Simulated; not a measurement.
# Amorphous ZrO2: valence band and core levels, part 6 of 7

Aim: make a small model of amorphous ZrO2 and see how disorder spreads its core levels and valence spectrum.

DFT, LDA, plane-wave PAW, default files, scalar-relativistic.

So far. Step 5 (Dynamics at 300 K): Beyond half the shortest lattice vector, 3.9 Å, g(r) counts periodic images.

### 7. Valence states

The base run gives the projected DOS, from which the spectra are built.

input.yaml reads:

```yaml
crystal:
  lattice:
    - [7.7870889383, 0.0, 0.0]
    - [0.0, 7.7870889383, 0.0]
    - [0.0, 0.0, 7.7870889383]
  atoms:
    - { symbol: Zr, position: [0.7059871669, 0.6049858299, 0.7033359269] }
    - { symbol: Zr, position: [0.3693011245, -0.1064308367, 0.5554567332] }
    - { symbol: Zr, position: [0.3784992865, 0.9426287325, 1.0429404718] }
    - { symbol: Zr, position: [0.8788439043, 0.8888090526, 0.0522971204] }
    - { symbol: Zr, position: [0.3771974712, 0.3382876805, -0.0015684164] }
    - { symbol: Zr, position: [0.0860819246, 0.2861959394, 0.5756213121] }
    - { symbol: Zr, position: [0.6814701131, 0.214464562, 0.7356011529] }
    - { symbol: Zr, position: [1.1345552214, 0.639672612, 0.7993354801] }
    - { symbol: Zr, position: [0.6788230149, 0.2052838784, 0.34781851] }
    - { symbol: Zr, position: [0.9763274202, 0.2870915113, 0.0886136978] }
    - { symbol: Zr, position: [0.6426086458, 0.6242246094, 0.2805106796] }
    - { symbol: Zr, position: [0.1636118867, 0.6376587171, 0.2701121146] }
    - { symbol: O, position: [0.1387997827, 0.8073730059, 1.0361968678] }
    - { symbol: O, position: [0.8855308189, 0.7591641385, 0.8177822081] }
    - { symbol: O, position: [0.2522898536, 0.4029419618, 0.7533646664] }
    - { symbol: O, position: [0.4826345132, 0.1135442195, 0.8688135671] }
    - { symbol: O, position: [0.1931481183, 0.0627411156, 0.5950862461] }
    - { symbol: O, position: [0.5877661997, 0.4366856602, 0.8553589823] }
    - { symbol: O, position: [0.6568597969, 0.4281630863, 0.5036285738] }
    - { symbol: O, position: [0.4871513416, 0.1564319884, 0.1829362354] }
    - { symbol: O, position: [0.3445318316, -0.1610701857, 0.2949595258] }
    - { symbol: O, position: [0.7566811138, 0.4032927959, 0.1812953108] }
    - { symbol: O, position: [0.1341854019, 0.4888572288, 0.0316084296] }
    - { symbol: O, position: [-0.1457482046, 0.1272795463, 0.9105368986] }
    - { symbol: O, position: [0.5429187986, 0.0923744855, 0.541129134] }
    - { symbol: O, position: [-0.1406367003, 0.1646436761, 0.5513735523] }
    - { symbol: O, position: [0.1744038357, 0.6809512731, 0.5371301998] }
    - { symbol: O, position: [0.9191120059, 0.4491729449, 0.7260808509] }
    - { symbol: O, position: [0.8810008034, 0.0832221786, 1.2299353906] }
    - { symbol: O, position: [0.4154513422, 0.520514164, 0.1934312721] }
    - { symbol: O, position: [0.1941541597, 0.1481265298, 0.0389905034] }
    - { symbol: O, position: [0.0919988751, 0.381355234, 0.3366665443] }
    - { symbol: O, position: [0.6284772388, 0.8133161735, 0.0860558688] }
    - { symbol: O, position: [0.6111317469, 0.7496002633, 0.5106341175] }
    - { symbol: O, position: [0.3700436913, 0.7806180177, 0.8023327357] }
    - { symbol: O, position: [0.9029672072, 0.7057404746, 0.2491527659] }
kpoints:
  mp_grid: { grid: [2, 2, 2] }
scf:
  occupations: { method: fermi_dirac, width: 0.03 }
  n_extra_bands: 26
hamiltonian:
  xc: lda
  pseudopotentials: { kind: paw }
output:
  forces: true
  stress: true
  efg: { contact_densities: true }
  dos:
    projected:
      site_lists:
        Zr: [0, 1, 2, 3, 4, 5, 6, 7, 8, 9, 10, 11]
        O: [12, 13, 14, 15, 16, 17, 18, 19, 20, 21, 22, 23, 24, 25, 26, 27, 28, 29, 30, 31, 32, 33, 34, 35]
    de: 0.05
    e_range: [-30, 12]
    method: { smearing: { sigma: 0.15, scheme: gaussian } }
```

Run with:

```sh
> dft run input.yaml --threads 8 --pin off --max-ram 40960MiB --backend cuda --events-out ev --progress --plain --runs-dir out
```

Numbers of over 12 decimals in the logs are rounded to 6 here.

Log:

```text
[...]
Zr: output.efg is read without spin–orbit coupling, which moves field gradients at and beside such atoms by some per cent and up to a factor of two; PAW files take it under magnetization.noncollinear and magnetization.spin_orbit
[...]
Crystal: 36 atoms, lattice volume = 472.199 Å³
Basis set: ecut = 420 eV, 9171 PW (Γ)
Bands: 170, of which v1, the nominal top of the filled ones, is band 144 counted from 1 (143 counted from 0)
Symmetry: 1 space group operations
[...]
k-points: 8
[...]
SCF iter   1: F=—  HF=-62316.950619 eV  |F-HF|=—  |Δ(HF+E_count)|=         —  Δρ=1.70e-2  dr2=1.29e0  ethr=1.77e-3  ⟨swp⟩=5.0  Hψ=5003  notcnv=0  defer=25
[...]
SCF iter   9: F=-62316.647302 eV  HF=-62316.647302 eV  |F-HF|=1.52e-8  |Δ(HF+E_count)|=   1.93e-7  Δρ=3.86e-6  dr2=9.69e-8  ethr=3.47e-11  ⟨swp⟩=10.9  Hψ=6084  notcnv=0
SCF 1 converged in 9 iterations: F = -62316.647302 eV  dr2 = 9.69e-8
[...]
SCF converged after 9 iterations
Free energy (F): -62316.647302 eV
[...]
Internal energy: -62316.647302 eV  (E = F + TS)
E sigma→0 (E₀):  -62316.647302 eV
Fermi energy:    10.176558 eV
[...]
```

Wall time 3.1 s (1 × NVIDIA GB200 with 8 threads of Arm Neoverse V2, shared host); peak memory 1.4 GiB; 11 s of CPU time.

A gap read on the k-mesh alone can miss the band edges.

This step gave:

* pressure: -4.541 GPa
* gap on the k-mesh: 3.346 eV
* zero of energy: valence-band maximum
* share of occupied states in no projected shell: 0.0045 of the occupied states in the window

The DOS has structure finer than the step of the table below, so its rows give means over 2 eV, whole bins alone (the curve runs from -28.3 to 5.10 eV). Peaks (eV: height): total -25.7: 74.4, -15.8: 36.3, -4.3: 36.3, -2.1: 36.6; O 2p -4.3: 24.7, -1.5: 32.3; Zr 4d -15.9: 3.84, -4.3: 9.90; Zr 5s -26.0: 0.403, -16.8: 1.72, -16.3: 1.74, -4.4: 0.954; Zr 5p -15.7: 1.97, -2.1: 0.468.

DOS against E, zero at the valence-band maximum; means over each step; values in states/eV/cell:

```
E (eV)   total     O 2p   Zr 4d   Zr 5s    Zr 5p     O 2s  Zr 4p
   -26    35.9    0.869   0.170   0.153        0    0.962   33.7
   -24   0.149  0.00419  4.0e-4  3.2e-4        0  0.00153  0.143
   -22       0        0       0       0        0        0      0
   -20       0        0       0       0        0        0      0
   -18   0.764  0.00341  0.0424   0.167   0.0263    0.523      0
   -16    21.8   0.0590    2.21    1.08     1.08     17.4      0
   -14    1.40  0.00319   0.112  0.0328    0.109     1.14      0
   -12       0        0       0       0        0        0      0
   -10       0        0       0       0        0        0      0
    -8       0        0       0       0        0        0      0
    -6   0.496    0.332   0.133  0.0218  0.00356  0.00333      0
    -4    28.0     19.8    6.86   0.689    0.324    0.189      0
    -2    33.0     28.0    3.60   0.397    0.403    0.280      0
     0    10.5     9.79   0.446  0.0322   0.0706   0.0474      0
     2  3.5e-4   4.1e-5  2.9e-4  3.5e-6        0        0      0
     4    17.1     2.10    13.9   0.399   0.0211    0.288      0
```

Sums over each group's atoms; a table of it gives point samples, which can step over narrow peaks. DOS of the group against E, zero at the valence-band maximum; values in states/eV:

```
E (eV)  O: O 2p  Zr: Zr 4d  Zr: Zr 5s  Zr: Zr 5p  O: O 2s  Zr: Zr 4p
   -28        0          0          0          0        0          0
   -26     1.30      0.345      0.375          0     2.06       49.3
   -24        0          0          0          0        0          0
   -22        0          0          0          0        0          0
   -20        0          0          0          0        0          0
   -18        0          0     1.2e-5          0        0          0
   -16   0.0795       3.50       1.28       1.42     24.6          0
   -14        0          0          0          0        0          0
   -12        0          0          0          0        0          0
   -10        0          0          0          0        0          0
    -8        0          0          0          0        0          0
    -6        0          0          0          0        0          0
    -4     22.5       8.54      0.622      0.395    0.184          0
    -2     29.7       3.80      0.463      0.449    0.335          0
     0     6.70      0.266     0.0153     0.0237   0.0329          0
     2        0          0          0          0        0          0
     4     2.44       17.7      0.604     0.0261    0.334          0
```

Simulated valence spectra by photon energy, shown to 13 eV, since a deeper line would dwarf them at some energies; the 100 % can be that line's tail at the edge; this run's widths, added to any smearing of the DOS itself: Gaussian 0.6 eV, Lorentzian 0.1 eV. Table of intensity by binding energy, zero at the valence-band maximum; values in % of the maximum within 13 eV:

```
binding energy (eV)  21.2 eV  40.8 eV  900 eV  1486.7 eV  5950 eV
                 -1    0.990     1.03   0.736      0.703    0.829
                  0     21.2     23.4    12.3       10.4     8.23
                  1     85.0     91.8    51.8       44.9     37.0
                  2     96.6     96.7    72.1       67.2     66.2
                  3     87.4     78.9    77.5       75.6     77.3
                  4     99.4     80.9    98.8       98.6     97.4
                  5     34.3     27.5    35.1       35.6     40.0
                  6     1.26     1.08    1.38       1.44     1.90
                  7    0.506    0.457   0.662      0.737     1.21
                  8    0.293    0.279   0.502      0.593     1.14
                  9    0.195    0.198   0.471      0.581     1.24
                 10    0.140    0.156   0.510      0.648     1.45
                 11    0.106    0.137   0.625      0.806     1.84
                 12        -    0.137   0.879       1.13     2.58
```

Maxima picked by a test of local sharpness, so broad peaks and shoulders can be missing; peaks within 0.45 eV of a curve's cut are left out. Valence peaks, by row:

```
photon energy (eV)  binding energy (eV)  height (% of the maximum within 13 eV)  main shell  its share (%)
              21.2                4.074                                     100        O 2p          58.28
              21.2                1.824                                   96.85        O 2p          81.98
              40.8                25.72                                   127.3       Zr 4p          95.37
              40.8                15.87                                   26.55        O 2s          80.32
              40.8                4.074                                   81.02        O 2p          84.27
              40.8                1.524                                     100        O 2p          95.42
               900                25.72                                    1332       Zr 4p          98.34
               900                15.87                                   366.2        O 2s          91.57
               900                4.124                                     100       Zr 4d          69.52
              1487                25.72                                    2270       Zr 4p          98.83
              1487                15.87                                   451.7        O 2s          92.05
              1487                4.124                                     100       Zr 4d          74.08
              5950                25.72                                    7675       Zr 4p          99.29
              5950                15.87                                   921.5        O 2s          92.93
              5950                4.174                                     100       Zr 4d          60.63
```

The intensity has structure finer than the step of the table below, so its rows give means over 2 eV, whole bins alone (the curve runs from -28.3 to 1.40 eV). Peaks (eV: height): Zr L-beta2 -16.0: 32.1, -3.9: 100.0; O K -1.5: 100.0; O K, E along x -4.2: 78.7, -1.0: 99.4; O K, E along y -1.5: 103; O K, E along z -1.4: 105.

Shapes are the site's partial DOS without matrix elements, which overweights lines from ligand s bands. Intensity against emission energy less the core level's binding energy, zero at the valence-band maximum; means over each step; values in % of the unpolarised maximum:

```
emission energy less the core level's binding energy (eV)  Zr L-beta2     O K  O K, E along x  O K, E along y  O K, E along z
                                                      -26        2.41    2.67            2.68            2.69            2.65
                                                      -24        1.23   0.163           0.167           0.158           0.164
                                                      -22        1.15  0.0371          0.0371          0.0371          0.0371
                                                      -20        2.09  0.0367          0.0367          0.0368          0.0368
                                                      -18        7.82  0.0588          0.0547          0.0596          0.0620
                                                      -16        26.7   0.238           0.226           0.235           0.251
                                                      -14        8.88  0.0898          0.0900          0.0871          0.0924
                                                      -12        3.29   0.113           0.113           0.113           0.113
                                                      -10        3.50   0.187           0.187           0.187           0.187
                                                       -8        6.58   0.391           0.392           0.390           0.392
                                                       -6        26.2    3.27            2.87            3.63            3.32
                                                       -4        89.8    63.0            64.5            61.5            63.1
                                                       -2        63.6    89.7            86.3            93.3            89.5
                                                        0        19.8    32.8            35.1            30.3            33.0
```

Recipe: projected DOS times atomic cross section and asymmetry factor (unpolarised light, 90° from the beam), occupied states only, Fermi edge at 300 K, a Lorentzian width of 0.1 eV growing by 0 eV per eV of binding energy, and a resolution of 0.6 eV. Curves are cut 10 eV under the photon energy, above any shell that the free atom's threshold puts out of reach, or at the lower edge of the window: 11.2 eV at 21.2 eV, 28.3 eV at 40.8 eV, 28.3 eV at 900 eV, 28.3 eV at 1486.7 eV and 28.3 eV at 5950 eV. Matrix elements of the solid and inelastic losses aren't modelled, nor non-dipole terms, which matter above 3 keV.

Share of each shell in the spectrum's area (%), by photon energy:

```
shell  21.2 eV  40.8 eV  900 eV  1486.7 eV  5950 eV
 O 2s      0.0      6.1    22.2       18.4     12.9
 O 2p     73.3     61.6     5.4        2.7      0.4
Zr 4p      0.0     25.2    62.9       71.9     83.4
Zr 4d     26.7      7.0     8.9        6.3      1.8
```

Cross sections used, in Mb an electron:

```
shell  21.2 eV  40.8 eV  900 eV  1486.7 eV  5950 eV
 O 2s        -     0.40  0.0034     9.4e-4   1.8e-5
 O 2p      2.7      1.6  3.7e-4     6.3e-5   3.1e-7
Zr 4p        -      1.0  0.0062     0.0024   8.2e-5
Zr 4d      5.5     0.79  0.0023     5.6e-4   4.9e-6
```

The largest force component on a free atom is 0.013 eV/Å, so the atoms are at rest for these settings too.

(Part 6 of 7 ends here.)

[Logs are printed without paths, hosts, clocks, repeated set-up lines and the standing remarks that a program may print on its own settings, such as how far it seeks lower states.]

[Hosts, paths, dates, database ids (printed as entryN), source tags and the programs' standing remarks are cut or masked in the printed files.]

[Maps of the electrostatic potential energy from the program leave out the sawtooth potential of an applied field or a dipole correction, so their vacuum need not be flat; work functions include it.]
